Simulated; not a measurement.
# Pd(100) / 4 layers LiH / Pd(100): current against voltage, part 2 of 2

How much leaks through the barrier in Pd(100) / 4 layers LiH / Pd(100)?

unnamed code; plane-wave DFT, PBE+D3(BJ), PAW files; relaxation of a short slab with its lowest layers held; PAW set soft_1 (the session's first sound run).

So far. Step 2 (Relaxing the junction's middle): The largest force component on a free atom ends at 0.018 eV/Å, under the tolerance of 0.03, after 9 steps.

### 3. Current against voltage

Bulk layers are now laid under and over the relaxed middle, so that the leads repeat exactly. The density is solved on a 7×7 mesh with one point along the slab's normal, since vacuum closes the cell; the transmission takes a finer 20×20 mesh, because tunnelling weighs small parts of the zone. The current is taken at 300 K, and the energy step of 0.036 eV resolves that Fermi function; the density is filled with the wider smearing of 0.1 eV, which the coarser mesh needs. The outer part of each lead acts as a reservoir.

u

This step: plane-wave DFT, PBE, PAW files; density and current solved under bias between two reservoirs (Landauer), middle relaxed in a short slab, bulk layers laid on; PAW set soft_1.

System of this step: Pd(100) / 4 layers LiH / Pd(100). The cell holds 33 atoms: 25 Pd, 4 H and 4 Li. Its edges and angles: a = 2.751 Å, b = 2.751 Å, c = 68.108 Å, α = 90.0°, β = 90.0°, γ = 90.0°. It derives from LiH and Pd. Regions: left lead, 13 atoms (13 Pd); barrier, 8 atoms (4 H and 4 Li); right lead, 12 atoms (12 Pd). Vacuum lies along c.

input.yaml reads:

```yaml
crystal:
  lattice:
    - [2.7505039575, 0.0, 0.0]
    - [0.0, 2.7505039575, 0.0]
    - [0.0, 0.0, 68.1080043458]
  atoms:
    - { symbol: Pd, position: [0.0, 0.0, 0.1027779344] }
    - { symbol: Pd, position: [0.5, 0.5, 0.1313340493] }
    - { symbol: Pd, position: [0.0, 0.0, 0.1598901642] }
    - { symbol: Pd, position: [0.5, 0.5, 0.1884462792] }
    - { symbol: Pd, position: [0.0, 0.0, 0.2170023941] }
    - { symbol: Pd, position: [0.5, 0.5, 0.245558509] }
    - { symbol: Pd, position: [0.0, 0.0, 0.274114624] }
    - { symbol: Pd, position: [0.5, 0.5, 0.3026707389] }
    - { symbol: Pd, position: [0.0, 0.0, 0.3312268538] }
    - { symbol: Pd, position: [0.5, 0.5, 0.3597829688] }
    - { symbol: Pd, position: [0.0, 0.0, 0.3883390837] }
    - { symbol: Pd, position: [0.5, 0.5, 0.4171325737] }
    - { symbol: Pd, position: [0.0, 0.0, 0.4465918358] }
    - { symbol: H, position: [0.0, 0.0, 0.4717562508] }
    - { symbol: Li, position: [0.5, 0.5, 0.4714204531] }
    - { symbol: H, position: [0.5, 0.5, 0.5000120795] }
    - { symbol: Li, position: [0.0, 0.0, 0.5004644766] }
    - { symbol: H, position: [0.0, 0.0, 0.5288207548] }
    - { symbol: Li, position: [0.5, 0.5, 0.5283640688] }
    - { symbol: H, position: [0.5, 0.5, 0.5570702895] }
    - { symbol: Li, position: [0.0, 0.0, 0.5574122241] }
    - { symbol: Pd, position: [0.5, 0.5, 0.5822341861] }
    - { symbol: Pd, position: [0.0, 0.0, 0.6116609163] }
    - { symbol: Pd, position: [0.5, 0.5, 0.6402170312] }
    - { symbol: Pd, position: [0.0, 0.0, 0.6687731462] }
    - { symbol: Pd, position: [0.5, 0.5, 0.6973292611] }
    - { symbol: Pd, position: [0.0, 0.0, 0.725885376] }
    - { symbol: Pd, position: [0.5, 0.5, 0.754441491] }
    - { symbol: Pd, position: [0.0, 0.0, 0.7829976059] }
    - { symbol: Pd, position: [0.5, 0.5, 0.8115537208] }
    - { symbol: Pd, position: [0.0, 0.0, 0.8401098358] }
    - { symbol: Pd, position: [0.5, 0.5, 0.8686659507] }
    - { symbol: Pd, position: [0.0, 0.0, 0.8972220656] }
kpoints:
  mp_grid: { grid: [7, 7, 1] }
hamiltonian:
  xc: pbe
  pseudopotentials: { kind: paw, paw: { folder: soft_1 } }
scf:
  occupations: { method: fermi_dirac, width: 0.1 }
  max_iter: 80
output:
  current_voltage:
    leads: [[4, 6], [27, 29]]
    bias: [0.25, 0.5, 1.0]
    kmesh: [20, 20]
    de: 0.036
    electrode_ends: [12, 21]
  write_potential: true
  write_density: true
  volumetric_format: npy
  elf: true
```

The run is started by

```bash
dft run input.yaml --threads 4 --pin off --max-ram 15360MiB --backend cpu --events-out ev --progress --plain --runs-dir out
```

Numbers of over 12 decimals in the logs are rounded to 6 here.

Output:

```text
[...]
Crystal: 33 atoms, lattice volume = 515.256 Å³
Basis set: ecut = 420 eV, 10287 PW (Γ)
Bands: 280, of which v1, the nominal top of the filled ones, is band 233 counted from 1 (232 counted from 0)
Symmetry: 8 space group operations
[...]
k-points: 10 of 49
[...]
SCF iter   1: F=—  HF=-175258.043580 eV  |F-HF|=—  |Δ(HF+E_count)|=         —  Δρ=1.80e-1  dr2=5.62e3  ethr=3.10e-3  ⟨swp⟩=6.9  Hψ=11280  notcnv=0  defer=97
[...]
SCF iter  16: F=-175207.414812 eV  HF=-175207.414812 eV  |F-HF|=2.14e-8  |Δ(HF+E_count)|=   1.78e-9  Δρ=1.11e-6  dr2=2.29e-8  ethr=2.15e-11  ⟨swp⟩=3.0  Hψ=5594  notcnv=0
SCF 1 converged in 16 iterations: F = -175207.414812 eV  dr2 = 2.29e-8
[...]
bias +0 V, iteration  1: dr2 3.88e-1 eV, mean Fermi level 13.5826 eV
bias +0 V, iteration  2: dr2 1.67e-2 eV, mean Fermi level 13.5766 eV
bias +0 V, iteration  3: dr2 6.93e-3 eV, mean Fermi level 13.5845 eV
bias +0 V, iteration  4: dr2 8.64e-4 eV, mean Fermi level 13.5807 eV
bias +0 V, iteration  5: dr2 1.72e-4 eV, mean Fermi level 13.5823 eV
bias +0 V, iteration  6: dr2 2.29e-5 eV, mean Fermi level 13.5822 eV
bias +0 V, iteration  7: dr2 5.44e-6 eV, mean Fermi level 13.5821 eV
bias +0 V, iteration  8: dr2 1.37e-6 eV, mean Fermi level 13.5820 eV
bias +0 V, iteration  9: dr2 2.45e-7 eV, mean Fermi level 13.5821 eV
bias +0 V, iteration 10: dr2 3.40e-8 eV, mean Fermi level 13.5821 eV
bias +0.25 V, iteration  1: dr2 8.82e2 eV, mean Fermi level 13.5941 eV
bias +0.25 V, iteration  2: dr2 1.43e2 eV, mean Fermi level 13.5780 eV
bias +0.25 V, iteration  3: dr2 2.68e-1 eV, mean Fermi level 13.5797 eV
bias +0.25 V, iteration  4: dr2 1.33e-2 eV, mean Fermi level 13.5782 eV
bias +0.25 V, iteration  5: dr2 2.13e-3 eV, mean Fermi level 13.5784 eV
bias +0.25 V, iteration  6: dr2 7.71e-5 eV, mean Fermi level 13.5783 eV
bias +0.25 V, iteration  7: dr2 1.06e-5 eV, mean Fermi level 13.5785 eV
bias +0.25 V, iteration  8: dr2 3.25e-6 eV, mean Fermi level 13.5784 eV
bias +0.25 V, iteration  9: dr2 1.53e-6 eV, mean Fermi level 13.5784 eV
bias +0.25 V, iteration 10: dr2 3.16e-7 eV, mean Fermi level 13.5784 eV
bias +0.25 V, iteration 11: dr2 6.74e-8 eV, mean Fermi level 13.5784 eV
bias +0.5 V, iteration  1: dr2 9.42e-5 eV, mean Fermi level 13.5749 eV
bias +0.5 V, iteration  2: dr2 1.55e-4 eV, mean Fermi level 13.5746 eV
bias +0.5 V, iteration  3: dr2 1.43e-5 eV, mean Fermi level 13.5747 eV
bias +0.5 V, iteration  4: dr2 4.60e-6 eV, mean Fermi level 13.5746 eV
bias +0.5 V, iteration  5: dr2 1.08e-6 eV, mean Fermi level 13.5747 eV
bias +0.5 V, iteration  6: dr2 2.01e-6 eV, mean Fermi level 13.5746 eV
bias +0.5 V, iteration  7: dr2 7.30e-8 eV, mean Fermi level 13.5746 eV
bias +1 V, iteration  1: dr2 5.85e-3 eV, mean Fermi level 13.5678 eV
bias +1 V, iteration  2: dr2 1.23e-2 eV, mean Fermi level 13.5669 eV
bias +1 V, iteration  3: dr2 1.07e-2 eV, mean Fermi level 13.5670 eV
bias +1 V, iteration  4: dr2 2.72e-3 eV, mean Fermi level 13.5668 eV
bias +1 V, iteration  5: dr2 1.79e-4 eV, mean Fermi level 13.5669 eV
bias +1 V, iteration  6: dr2 4.89e-5 eV, mean Fermi level 13.5668 eV
bias +1 V, iteration  7: dr2 1.14e-5 eV, mean Fermi level 13.5668 eV
bias +1 V, iteration  8: dr2 2.23e-5 eV, mean Fermi level 13.5668 eV
bias +1 V, iteration  9: dr2 1.35e-6 eV, mean Fermi level 13.5668 eV
bias +1 V, iteration 10: dr2 1.03e-6 eV, mean Fermi level 13.5668 eV
bias +1 V, iteration 11: dr2 6.71e-7 eV, mean Fermi level 13.5668 eV
bias +1 V, iteration 12: dr2 5.75e-7 eV, mean Fermi level 13.5668 eV
bias +1 V, iteration 13: dr2 1.37e-7 eV, mean Fermi level 13.5668 eV
bias +1 V, iteration 14: dr2 2.40e-8 eV, mean Fermi level 13.5668 eV
transmission: 324 of 3234 steps passed
transmission: 649 of 3234 steps passed
[...]
transmission: 3234 of 3234 steps passed
WARN: The output density's exchange-correlation potential varies sharply where the density is thin. Do not read a vacuum level from v_tot or v_xc, or from such a field of the output density. On a cell that repeats whose density bears no net charge and no dipole along the vacuum's axis use v_es (v_loc + v_h of the components); under efield.dipole_correction with no amplitude use v_es + v_field, which holds any externa [...]
SCF converged after 16 iterations
Free energy (F): -175207.414812 eV
[...]
Internal energy: -175205.850897 eV  (E = F + TS)
E sigma→0 (E₀):  -175206.632855 eV
Entropy (-TS):   -1.563915 eV (-47.391 meV/atom)
Fermi energy:    13.576646 eV
[...]
--- Band table (eV; the first three rows and the last of 10) ---
  k-point 0: bands = [... 229 lower, 13.1720, 13.2624, 13.2941, 13.3645, 13.3645, 13.3798, 13.3956, 13.4226, ... 43 higher]
  k-point 1: bands = [... 229 lower, 13.0480, 13.0846, 13.0848, 13.1017, 13.1698, 13.2450, 13.2860, 13.3559, ... 43 higher]
  k-point 2: bands = [... 229 lower, 13.1379, 13.2390, 13.2446, 13.3212, 13.3306, 13.3481, 13.3959, 13.4636, ... 43 higher]
  k-point 9: bands = [... 229 lower, 13.9117, 13.9251, 13.9257, 13.9489, 15.0524, 15.8833, 15.9301, 16.1237, ... 43 higher]
--- Current–voltage curve ---
  leads      : [4, 6] from 7.00 to 26.45 and [27, 29] from 41.66 to 61.11 Å, reservoirs outside 19.38 and 48.73
  electrodes : end at 30.42 and 39.65 Å
  density    : 317 bands, filled at a thermal energy of 1.000e-1 eV; current at 300 K
  bias (V)   current (A)   every other point   every other energy   edges, levels   drop (V)   electrons moved   misfit (meV)   iterations
        +0      0.0000e0            0.0000e0             0.0000e0        0.0000e0     +0.000            0.00e0           44.1   10
     +0.25     1.0511e-6           1.0582e-6            1.0516e-6       1.7748e-9     +0.247           2.20e-3           44.5   11
      +0.5     2.1349e-6           2.1215e-6            2.1348e-6       1.7205e-8     +0.494           4.39e-3           44.8   7
        +1     4.3451e-6           4.3512e-6            4.3468e-6       2.3256e-9     +0.986           8.79e-3           45.2   14
  At 0 V the conductance is 4.5498e-6 S, 6.0141e13 S/m².
```

It took 27 min on 4 threads of Arm Neoverse V1, shared host; peak memory 4.2 GiB; 84 min of CPU time.

Numbers from this step:

```
free energy                               : -175207.4148 eV
energy at zero smearing                   : -175206.6329 eV
Fermi energy                              : 13.58 eV
conductance at 0 V                        : 6.01e13 S/m²
conductance at 0 V per cell               : 0.05872 G₀
current at 0.25 V                         : 1.05e-6 A
voltage drop at 0.25 V                    : 0.2468 V
current at 0.5 V                          : 2.13e-6 A
voltage drop at 0.5 V                     : 0.4935 V
current at 1 V                            : 4.35e-6 A
voltage drop at 1 V                       : 0.9858 V
cell area                                 : 7.565 Å²
I/V at the lowest positive bias, per cell : 0.05426 G₀
```

Cell area 7.565 Å². Current through one cell, I against bias:

```tsv
bias (V)	current through one cell, I (μA)
0.000	0
0.250	1.05
0.500	2.13
1.000	4.35
```

Curves for up to five of the biases; the window between the two Fermi levels is ±V/2. The transmission per spin, zone mean by energy, zero at the mean Fermi level; read off at these points:

```tsv
energy (eV)	0 V	0.25 V	0.5 V	1 V
-0.792	-	-	-	0.0286
-0.720	-	-	-	0.0241
-0.648	-	-	-	0.0241
-0.540	-	-	0.0386	0.0341
-0.468	-	-	0.0375	0.0338
-0.396	-	0.0434	0.0428	0.0418
-0.324	-	0.0442	0.0441	0.0407
-0.252	0.0458	0.0430	0.0492	0.0453
-0.144	0.0488	0.0523	0.0491	0.0515
-0.072	0.0530	0.0534	0.0513	0.0550
0.000	0.0555	0.0545	0.0543	0.0565
0.072	0.0576	0.0575	0.0573	0.0568
0.144	0.0603	0.0611	0.0575	0.0614
0.252	0.0670	0.0664	0.0663	0.0637
0.324	-	0.0708	0.0702	0.0694
0.396	-	0.0751	0.0749	0.0724
0.468	-	-	0.0776	0.0775
0.540	-	-	0.0838	0.0820
0.648	-	-	-	0.0899
0.720	-	-	-	0.0937
0.792	-	-	-	0.100
```

Table of open channels of the leads at 0 V, zone mean by energy, zero at the Fermi level:

```tsv
energy (eV)	channels left	channels right
-0.288	2.31	2.31
-0.252	2.26	2.28
-0.216	2.38	2.38
-0.180	2.47	2.47
-0.144	2.38	2.38
-0.108	2.07	2.11
-0.072	1.88	1.88
-0.036	1.63	1.63
0.000	1.39	1.39
0.036	1.25	1.23
0.072	1.13	1.13
0.108	1.08	1.07
0.144	0.912	0.912
0.180	0.902	0.902
0.216	0.912	0.912
0.252	0.723	0.723
0.288	0.623	0.623
```

The Hartree potential energy less that at 0 V, planar mean by z:

```tsv
z (Å)	0.25 V (eV)	0.5 V (eV)	1 V (eV)
0.0	-0.0028	-0.00601	-0.0122
2.5	0.0541	0.108	0.215
5.0	0.109	0.217	0.433
7.5	0.121	0.242	0.483
10.0	0.121	0.242	0.484
12.5	0.121	0.241	0.483
15.0	0.120	0.241	0.481
17.5	0.119	0.237	0.474
20.0	0.119	0.239	0.476
22.5	0.120	0.240	0.480
25.0	0.120	0.240	0.478
27.5	0.119	0.237	0.473
30.0	0.122	0.243	0.484
32.5	0.0980	0.197	0.397
35.0	-0.00108	3.2e-4	0.00979
37.5	-0.103	-0.205	-0.406
40.0	-0.129	-0.259	-0.518
42.5	-0.126	-0.253	-0.506
45.0	-0.127	-0.254	-0.509
47.5	-0.128	-0.256	-0.512
50.0	-0.127	-0.254	-0.509
52.5	-0.127	-0.253	-0.507
55.0	-0.128	-0.256	-0.513
57.5	-0.128	-0.257	-0.514
60.0	-0.129	-0.257	-0.514
62.5	-0.124	-0.249	-0.497
65.0	-0.0737	-0.148	-0.295
67.5	-0.0167	-0.0337	-0.0674
```

ELF in the ca plane at fractional y = 0.000, with atoms of Pd and H and Li within 0.2 Å of it. It is the smooth field of the valence electrons, not physical close to the nuclei.

Ten even steps from '0' (0.32 × 1e-1) to '9' (10.00 × 1e-1), each cell a mean:
```
33499940483079999206710111124323311111332233
42378730010059997200001111113333211111233332
22244310000024653100011211111222111111122221
22111100110001111001112211111111111111111111
22222100000012331000012211111221111111112211
32367620000037886100001111112333211111123321
33389940241069999203300111123333311111233332
33499950695079999318820111124223411111332233
```
Columns run along c (16.0 Å, from fractional 0.45 to 0.69 of the cell), rows up along a (2.8 Å). Atoms in or near the plane, at fractional coordinates: H at (0.47, 0.00), Li at (0.50, 0.00), H at (0.53, 0.00), Li at (0.56, 0.00), Pd at (0.61, 0.00), Pd at (0.67, 0.00).

Valence density in the ca plane at fractional y = 0.000, with atoms of Pd and H and Li within 0.2 Å of it. It is the smooth field of the valence electrons, not physical close to the nuclei.

Ten steps, logarithmic in the rise over the least value, from '0' (0 e/Å³) to '9' (15 e/Å³), each cell a mean:
```
10113799842101147997434310267301343103762000
11112577631111125775322210022001121000220011
11111244321111112443111000000000000000000111
12111122111121111221100000000000000000000112
11111222211111112222110000000000000000000111
11112466421111124664211100000000111000000111
11113688741111136887423210155201232102551001
10014799852100148998535420378501353105873000
```
Columns run along c (16.0 Å, from fractional 0.35 to 0.59 of the cell), rows up along a (2.8 Å). Atoms in or near the plane, at fractional coordinates: Pd at (0.39, 0.00), Pd at (0.45, 0.00), H at (0.47, 0.00), Li at (0.50, 0.00), H at (0.53, 0.00), Li at (0.56, 0.00).

Electrostatic potential energy in the ca plane at fractional y = 0.000, with atoms of Pd and H and Li within 0.2 Å of it. With pseudopotentials it is smooth inside the atoms' cores, unlike the true potential.

Ten even steps from '0' (-42 eV) to '9' (17 eV), each cell a mean:
```
99997200169999972002685799743689758986347999
99998522489999985225899999877899999998778999
99999877899999998778999999999999999999999999
99999999999999999999999999999999999999999999
99999988999999999889999999999999999999999999
99999744689999997446899999988899999998889999
99998300279999973003787899755799878997558999
99997100169999961001673588632589637985237999
```
Columns run along c (16.0 Å, from fractional 0.35 to 0.59 of the cell; values clipped at the 3rd and 97th percentile), rows up along a (2.8 Å). Atoms in or near the plane, at fractional coordinates: Pd at (0.39, 0.00), Pd at (0.45, 0.00), H at (0.47, 0.00), Li at (0.50, 0.00), H at (0.53, 0.00), Li at (0.56, 0.00).

The biased cycles converged, and the potential of a lead differs from one period to the next by at most 45 meV, within some hundredths of an eV as wanted.

By hand: at 1 V the transmission averages 0.0562 per spin between −V/2 and V/2, so I ≈ G0 T V = 7.748×10⁻⁵ S × 0.0562 × 1 V = 4.4e-6 A, against 4.3e-6 A from the program's sum.

### 4. Slope of the curve

f

This step: plane-wave DFT, PBE, PAW files; density and current solved under bias between two reservoirs (Landauer), differences of the sweep; PAW set soft_1.

dI/dV by differences against bias:

```tsv
bias (V)	dI/dV by differences (G0 a cell)
0.125	0.0543
0.375	0.0560
0.750	0.0571
```

### 5. Results

```json
{"conductance at 0 V": "6.0e13 S/m²", "current density at 0.25 V": "1.39e13 A/m²", "current density at 0.5 V": "2.82e13 A/m²", "current density at 1 V": "5.74e13 A/m²", "voltage drop at 1 V": "0.986 V"}
```

What this shows: The junction passes 5.7e13 A/m² at 1 V and has a conductance of 6.0e13 S/m² at 0 V. With 0.059 G0 per surface cell the junction lies between tunnelling and contact. 98.6 % of the bias falls between the cuts in the two leads at 1 V, the rest at the reservoirs. I/V changes by a factor of 1.0 from 0.25 to 1 V: the curve is close to ohmic. On every other k-point the current differs by up to 0.67 % (at 0.25 V), a sign, though no proof, that the mesh serves. A semilocal functional makes the barrier's gap too small, which is expected to leave the current too high. The LiH is strained by -4.7 % in plane.

[Logs are printed without paths, hosts, clocks, repeated set-up lines and the standing remarks that a program may print on its own settings, such as how far it seeks lower states.]

[Hosts, paths, dates, database ids (printed as entryN), source tags and the programs' standing remarks are cut or masked in the printed files.]
